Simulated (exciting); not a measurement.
**Core excitons at the Lu L₃ edge of LuTlS2**

How far do the exchange and direct terms reshape the Lu L₃ edge of LuTlS2?

Main program and level: exciting sodium; X-ray absorption, core-level Bethe-Salpeter equation, exchange and statically screened direct term, Tamm-Dancoff, all-electron LAPW+lo LDA.

**1. Set-up**

Symmetry: R-3m, No. 166, trigonal system. The conventional cell has a = 3.920 Å, b = 3.920 Å, c = 22.505 Å, α = 90.00°, β = 90.00°, γ = 120.00°. Nearest to Tl lie 6 S at 3.23 Å. Nearest to Lu lie 6 S at 2.69 Å. Nearest to S lie 3 Lu at 2.69 Å and 3 Tl at 3.23 Å. Farther neighbours and most contacts between anions are not listed.

As a file:

```cif
data_structure
_symmetry_space_group_name_H-M 'R-3m:H'
_symmetry_Int_Tables_number 166
_cell_length_a 3.9199
_cell_length_b 3.9199
_cell_length_c 22.5047
_cell_angle_alpha 90.000
_cell_angle_beta 90.000
_cell_angle_gamma 120.000
_cell_volume 299.48
loop_
_atom_site_label
_atom_site_type_symbol
_atom_site_symmetry_multiplicity
_atom_site_Wyckoff_symbol
_atom_site_fract_x
_atom_site_fract_y
_atom_site_fract_z
_atom_site_occupancy
Tl1 Tl 3 b 0.66667 0.33333 0.83333 1
Lu1 Lu 3 a 0.00000 0.00000 0.00000 1
S1 S 6 c 0.33333 0.66667 0.93553 1
```

Differences between curves are given as r.m.s. difference over r.m.s. height.

**2. The self-consistent potential**

The species files are the program's own, with muffin-tin radii set in the input.

input.xml reads:

```
<input>
  <title>LuTlS2</title>
  <structure speciespath="." autormt="false" epslat="1.0e-5">
    <crystal>
      <basevect>3.7038000843 2.1383899758 14.1759260680</basevect>
      <basevect>-3.7038000843 2.1383899758 14.1759260680</basevect>
      <basevect>0.0000000000 -4.2767799515 14.1759260680</basevect>
    </crystal>
    <species speciesfile="Tl.xml" rmt="2.300">
      <atom coord="0.5000000000 0.5000000000 0.5000000000"/>
    </species>
    <species speciesfile="Lu.xml" rmt="2.300">
      <atom coord="0.0000000000 0.0000000000 0.0000000000"/>
    </species>
    <species speciesfile="S.xml" rmt="2.300">
      <atom coord="0.2688658400 0.2688658400 0.2688658400"/>
      <atom coord="0.7311341600 0.7311341600 0.7311341600"/>
    </species>
  </structure>
  <groundstate do="fromscratch" xctype="LDA_PW" ngridk="3 3 3" rgkmax="7" gmaxvr="14" nempty="8" swidth="0.001" maxscl="100" epsengy="1e-5"/>
</input>
```

Command:

```
OMP_NUM_THREADS=1 mpirun -n 4 exciting
```

Numbers of over 12 decimals in the logs are rounded to 6 here.

Output:

```text
EXCITING SODIUM started
********************************************************************************
* Ground-state run starting from atomic densities                              *
********************************************************************************
+ Starting initialization                                                      +
[... lattice and species ...]
 Spin treatment                             :    spin-unpolarised
 Number of Bravais lattice symmetries       :      12
[...]
+ Self-consistent loop stopped                                                 +
 STATE.OUT is written
********************************************************************************
* Groundstate module stopped                                                   *
********************************************************************************
 Total time spent (seconds)                 :       101.70
- CAUTION! Warnings have been written in file WARNING.OUT !                    -
| EXCITING SODIUM stopped                                                      =
[key lines of the parts left out:]
Total energy                               :    -35646.04022085
Fermi energy                               :         0.19903462
```

The job ended after 1.7 min (4 MPI ranks of Intel Xeon at 2.50GHz (Skylake/Cascade Lake), shared host).

The warnings file holds hints only, no warning.

The mesh shows a gap of 1.87 eV. Core levels (Dirac, from the valence top):

| atom | level | energy (eV) |
| --- | --- | --- |
| Lu | 3s1/2 | -2427.2 |
| Lu | 3p1/2 | -2211.8 |
| Lu | 3p3/2 | -1973.7 |
| Lu | 3d3/2 | -1607.1 |
| Lu | 3d5/2 | -1555.1 |
| Lu | 4s1/2 | -478.0 |
| Lu | 4p1/2 | -390.4 |
| Lu | 4p3/2 | -336.0 |
| Lu | 4d3/2 | -191.7 |
| Lu | 4d5/2 | -181.7 |

**3. A richer basis for the empty states**

Each species file gets more local orbitals, built from u and its energy derivative at 0.15 Ha and u at 0.9 Ha.

input.xml is that of step 2.

SPECIES.xml, added lines reads:

```
<lo l="L">  <!-- L = 0, 1, 2, and 3 from Cs on -->
  <wf matchingOrder="0" trialEnergy="0.1500" searchE="false"/>
  <wf matchingOrder="1" trialEnergy="0.1500" searchE="false"/>
  <wf matchingOrder="0" trialEnergy="0.9000" searchE="false"/>
</lo>
```

Command:

```
OMP_NUM_THREADS=1 mpirun -n 4 exciting
```

Output:

```text
EXCITING SODIUM started
********************************************************************************
* Ground-state run starting from atomic densities                              *
********************************************************************************
+ Starting initialization                                                      +
[... lattice and species ...]
 Spin treatment                             :    spin-unpolarised
 Number of Bravais lattice symmetries       :      12
[...]
+ Self-consistent loop stopped                                                 +
 STATE.OUT is written
********************************************************************************
* Groundstate module stopped                                                   *
********************************************************************************
 Total time spent (seconds)                 :       122.48
- CAUTION! Warnings have been written in file WARNING.OUT !                    -
| EXCITING SODIUM stopped                                                      =
[key lines of the parts left out:]
Total energy                               :    -35646.04121137
Fermi energy                               :         0.19920908
```

Elapsed: 2.1 min, on 4 MPI ranks.

Against the first ground state the total energy moves by -7 meV an atom and the gap by 0.00 eV.

**4. Screening, kernels and BSE for Lu atom 2**

The absorber has 6 S at 2.69 Å (octahedral, site symmetry -3m).

input.xml: that of step 3 with these lines changed.

```diff
@@ -19,3 +19,19 @@
   </structure>
-  <groundstate do="fromscratch" xctype="LDA_PW" ngridk="3 3 3" rgkmax="7" gmaxvr="14" nempty="8" swidth="0.001" maxscl="100" epsengy="1e-5"/>
+  <groundstate do="skip" xctype="LDA_PW" ngridk="3 3 3" rgkmax="7" gmaxvr="14" nempty="8" swidth="0.001" maxscl="100" epsengy="1e-5"/>
+  <xs xstype="BSE" ngridk="3 3 3" ngridq="3 3 3" vkloff="0.097 0.273 0.493" rgkmax="7" nempty="43" gqmax="3" lmaxapwwf="5" lmaxemat="3" broad="0.08599" tevout="true">
+    <energywindow intv="335.131 336.747" points="439"/>
+    <screening screentype="full" nempty="69"/>
+    <BSE xas="true" xasspecies="2" xasatom="1" xasedge="L3" bsetype="singlet" nstlxas="1 39"/>
+    <qpointset>
+      <qpoint>0 0 0</qpoint>
+    </qpointset>
+    <plan>
+      <doonly task="xsgeneigvec"/>
+      <doonly task="writepmatxs"/>
+      <doonly task="scrgeneigvec"/>
+      <doonly task="scrwritepmat"/>
+      <doonly task="screen"/>
+      <doonly task="scrcoulint"/>
+    </plan>
+  </xs>
 </input>
```

input.xml for the exchange start (cutoff and plan only) reads:

```
  gqmax="2"
  <plan>
    <doonly task="exccoulint"/>
  </plan>
```

input.xml for the last start (plan only) reads:

```
  <plan>
    <doonly task="bse"/>
  </plan>
```

Command:

```
OMP_NUM_THREADS=1 mpirun -n 4 exciting
OMP_NUM_THREADS=1 mpirun -n 4 exciting
OMP_NUM_THREADS=4 exciting
```

Output:

```text
| EXCITING SODIUM started for task xsgeneigvec ( 301)                          =
One-shot GS runs for BSE calculations
One-shot GS runs for k+qmt/2 grids
Info(xsgeneigvec): Generating eigenvectors for Q-point      1
Info(xsgeneigvec): Generation of eigenvectors finished
| EXCITING SODIUM started for task writepmatxs ( 320)                          =
Info(writepmatxs): Momentum matrix elements finished
| EXCITING SODIUM started for task scrgeneigvec ( 401)                         =
One-shot GS runs for BSE calculations
One-shot GS runs for k+qmt/2 grids
[...]
Info(setup_bse_block): Setting up RR part of hamiltonian
Info(setup_bse_block): Singlet spin state
Info(bse): Diagonalizing RR Hamiltonian (TDA)
Info(bse): Invoking Lapack routine ZHEEVR
      4212 eigen solutions found in the interval:
         i1=       1 i2=    4212
Info(bse): Writing excition energies and oscillator strengths to text file.
Info(makespectrum_dist): Making spectrum using formula for coupling with time reversed AR basis.
Info(makespectrum_dist): Using formalism for vanishing momentum transfer.
Info(writederived): Writing quantities derived from the macroscopic dielectric function.
Info(bselauncher): Spectrum finished for iqmt=  1
Info(bselauncher): All done for BSE type singlet
```

Elapsed: 67 min, on 4 MPI ranks.

Wall time by task: xsgeneigvec 26 s, writepmatxs 22 s, scrgeneigvec 12 s, scrwritepmat 10 s, screen 17 min, scrcoulint 27 min, exccoulint 20 min, bse 97 s.

The Lu L₃ spectrum of Lu atom 2 (energy from the Kohn–Sham onset, core level to the lowest empty state found on the meshes used, 9131.04 eV; the shifted mesh sets it, since it comes nearer the band minimum than the ground-state mesh; Im ε scaled to the maximum of the singlet run; cut below the end of the band set):

| E (eV) | Im ε |
| --- | --- |
| -11.5 | 0.05 |
| -11.0 | 0.06 |
| -10.5 | 0.06 |
| -10.0 | 0.07 |
| -9.5 | 0.07 |
| -9.0 | 0.08 |
| -8.5 | 0.09 |
| -8.0 | 0.10 |
| -7.5 | 0.11 |
| -7.0 | 0.12 |
| -6.5 | 0.13 |
| -6.0 | 0.15 |
| -5.5 | 0.18 |
| -5.0 | 0.20 |
| -4.5 | 0.24 |
| -4.0 | 0.28 |
| -3.5 | 0.34 |
| -3.0 | 0.40 |
| -2.5 | 0.49 |
| -2.0 | 0.60 |
| -1.5 | 0.71 |
| -1.0 | 0.83 |
| -0.5 | 0.92 |
| 0.0 | 0.98 |
| 0.5 | 1.00 |
| 1.0 | 1.00 |
| 1.5 | 0.97 |
| 2.0 | 0.94 |
| 2.5 | 0.88 |
| 3.0 | 0.83 |
| 3.5 | 0.76 |
| 4.0 | 0.69 |
| 4.5 | 0.63 |
| 5.0 | 0.57 |
| 5.5 | 0.52 |
| 6.0 | 0.48 |
| 6.5 | 0.46 |
| 7.0 | 0.44 |
| 7.5 | 0.43 |
| 8.0 | 0.42 |
| 8.5 | 0.40 |
| 9.0 | 0.39 |
| 9.5 | 0.38 |
| 10.0 | 0.36 |
| 10.5 | 0.35 |
| 11.0 | 0.34 |
| 11.5 | 0.34 |
| 12.0 | 0.33 |
| 12.5 | 0.33 |
| 13.0 | 0.32 |
| 13.5 | 0.31 |
| 14.0 | 0.30 |
| 14.5 | 0.29 |
| 15.0 | 0.28 |
| 15.5 | 0.27 |
| 16.0 | 0.25 |
| 16.5 | 0.25 |
| 17.0 | 0.24 |
| 17.5 | 0.23 |
| 18.0 | 0.22 |
| 18.5 | 0.21 |
| 19.0 | 0.20 |
| 19.5 | 0.19 |

Maxima (height): 0.7 eV (1.00).

The Hamiltonian has 4212 rows. The lowest groups of eigenvalues and the brightest ones, on the scale above. Core spinors bring spin-forbidden partners, so dark means forbidden by spin or by symmetry, and the shifted mesh splits states that symmetry would keep together:

| energy (eV) | states within 10 meV | relative strength |
| --- | --- | --- |
| -0.622 | 4 | 0.92 |
| -0.571 | 4 | 0.89 |
| -0.414 | 4 | 1.00 |
| -0.317 | 4 | 0.045 |
| -0.285 | 4 | 0.070 |
| -0.126 | 4 | 0.039 |
| 1.181 | 4 | 0.28 |
| 1.211 | 4 | 0.17 |
| 1.392 | 8 | 0.25 |
| 3.760 | 4 | 0.25 |

**5. Independent particles**

input.xml: that of step 4 with these lines changed.

```diff
@@ -23,3 +23,3 @@
     <screening screentype="full" nempty="69"/>
-    <BSE xas="true" xasspecies="2" xasatom="1" xasedge="L3" bsetype="singlet" nstlxas="1 39"/>
+    <BSE xas="true" xasspecies="2" xasatom="1" xasedge="L3" bsetype="IP" nstlxas="1 39"/>
     <qpointset>
@@ -28,8 +28,3 @@
     <plan>
-      <doonly task="xsgeneigvec"/>
-      <doonly task="writepmatxs"/>
-      <doonly task="scrgeneigvec"/>
-      <doonly task="scrwritepmat"/>
-      <doonly task="screen"/>
-      <doonly task="scrcoulint"/>
+      <doonly task="bse"/>
     </plan>
```

Command:

```
OMP_NUM_THREADS=4 exciting
```

Output:

```text
| EXCITING SODIUM started for task bse ( 445)                                  =
Info(bselauncher): Init time:    4.538258
Info(bselauncher): Setting up and diagonalizing BSE Hamiltonian.
Info(bselauncher): Using momentum transfer vectors from list :   1 to  1
Info(bselauncher): Distributing qmt-points over   1 processes.
Info(bselauncher): BSE type: IP
Info(bselauncher): Momentum transfer list index: iqmt=  1
Info(bselauncher): Momentum transfer: vqmtl=   0.000   0.000   0.000
Info(bse): Inspecting occupations...
Info(setranges_modxs): Number of non-reduced k-points:       27
[...]
highest unoccupied state:  67
  Opening gap with a scissor of:      0.000/H      0.000/eV
Info(select_transitions): Number of participating transitions:    4212
Info(bse): Selecting transitions...
Info(bse):bsegap (eV):  9131.038590
Info(bse): IP requested, nothing much to do
Info(bse): Writing excition energies and oscillator strengths to text file.
Info(makespectrum_dist): Making spectrum using formula for coupling with time reversed AR basis.
Info(makespectrum_dist): Using formalism for vanishing momentum transfer.
Info(writederived): Writing quantities derived from the macroscopic dielectric function.
Info(bselauncher): Spectrum finished for iqmt=  1
Info(bselauncher): All done for BSE type IP
```

Elapsed: 7.5 s, on 4 threads.

Maxima (height): 4.1 eV (0.83). The spectrum differs from the singlet run by 47 % r.m.s. Moving the earlier curve by +3.3 eV leaves 14 %. The highest maximum lies at 4.1 eV (0.83), against 0.7 eV (1.00).

**6. Exchange alone**

input.xml: that of step 5 with these lines changed.

```diff
@@ -23,3 +23,3 @@
     <screening screentype="full" nempty="69"/>
-    <BSE xas="true" xasspecies="2" xasatom="1" xasedge="L3" bsetype="IP" nstlxas="1 39"/>
+    <BSE xas="true" xasspecies="2" xasatom="1" xasedge="L3" bsetype="RPA" nstlxas="1 39"/>
     <qpointset>
```

Command:

```
OMP_NUM_THREADS=4 exciting
```

Output:

```text
| EXCITING SODIUM started for task bse ( 445)                                  =
Info(bselauncher): Init time:    3.921106
Info(bselauncher): Setting up and diagonalizing BSE Hamiltonian.
Info(bselauncher): Using momentum transfer vectors from list :   1 to  1
Info(bselauncher): Distributing qmt-points over   1 processes.
Info(bselauncher): BSE type: RPA
Info(bselauncher): Momentum transfer list index: iqmt=  1
Info(bselauncher): Momentum transfer: vqmtl=   0.000   0.000   0.000
Info(bse): Inspecting occupations...
Info(setranges_modxs): Number of non-reduced k-points:       27
[...]
Info(setup_bse_block): Setting up RR part of hamiltonian
Info(setup_bse_block): Using RPA approximation
Info(bse): Diagonalizing RR Hamiltonian (TDA)
Info(bse): Invoking Lapack routine ZHEEVR
      4212 eigen solutions found in the interval:
         i1=       1 i2=    4212
Info(bse): Writing excition energies and oscillator strengths to text file.
Info(makespectrum_dist): Making spectrum using formula for coupling with time reversed AR basis.
Info(makespectrum_dist): Using formalism for vanishing momentum transfer.
Info(writederived): Writing quantities derived from the macroscopic dielectric function.
Info(bselauncher): Spectrum finished for iqmt=  1
Info(bselauncher): All done for BSE type RPA
```

Run time: 99 s. Hardware: 4 threads.

Maxima (height): 4.1 eV (0.83). The spectrum is that of the independent-particle run within 1 %.

**7. Direct term alone**

input.xml: that of step 6 with these lines changed.

```diff
@@ -23,3 +23,3 @@
     <screening screentype="full" nempty="69"/>
-    <BSE xas="true" xasspecies="2" xasatom="1" xasedge="L3" bsetype="RPA" nstlxas="1 39"/>
+    <BSE xas="true" xasspecies="2" xasatom="1" xasedge="L3" bsetype="triplet" nstlxas="1 39"/>
     <qpointset>
```

Command:

```
OMP_NUM_THREADS=4 exciting
```

Output:

```text
| EXCITING SODIUM started for task bse ( 445)                                  =
Info(bselauncher): Init time:    4.437256
Info(bselauncher): Setting up and diagonalizing BSE Hamiltonian.
Info(bselauncher): Using momentum transfer vectors from list :   1 to  1
Info(bselauncher): Distributing qmt-points over   1 processes.
Info(bselauncher): BSE type: triplet
Info(bselauncher): Momentum transfer list index: iqmt=  1
Info(bselauncher): Momentum transfer: vqmtl=   0.000   0.000   0.000
Info(bse): Inspecting occupations...
[...]
Info(setup_bse_block): Setting up RR part of hamiltonian
Info(setup_bse_block): Triplet spin state
Info(bse): Diagonalizing RR Hamiltonian (TDA)
Info(bse): Invoking Lapack routine ZHEEVR
      4212 eigen solutions found in the interval:
         i1=       1 i2=    4212
Info(bse): Writing excition energies and oscillator strengths to text file.
Info(makespectrum_dist): Making spectrum using formula for coupling with time reversed AR basis.
Info(makespectrum_dist): Using formalism for vanishing momentum transfer.
Info(writederived): Writing quantities derived from the macroscopic dielectric function.
Info(bselauncher): Spectrum finished for iqmt=  1
Info(bselauncher): All done for BSE type triplet
```

It took 99 s on 4 threads.

Maxima (height): 0.7 eV (1.00). The spectrum is that of the singlet run within 1 %.

(Part 1 of 2 ends here.)

[Banner, clock and machine lines of the logs are left out without a mark of their own.]

[Logs are printed without paths, hosts, clocks, repeated set-up lines and the standing remarks that a program may print on its own settings, such as how far it seeks lower states.]

[Hosts, paths, dates, database ids (printed as entryN), source tags and the programs' standing remarks are cut or masked in the printed files.]
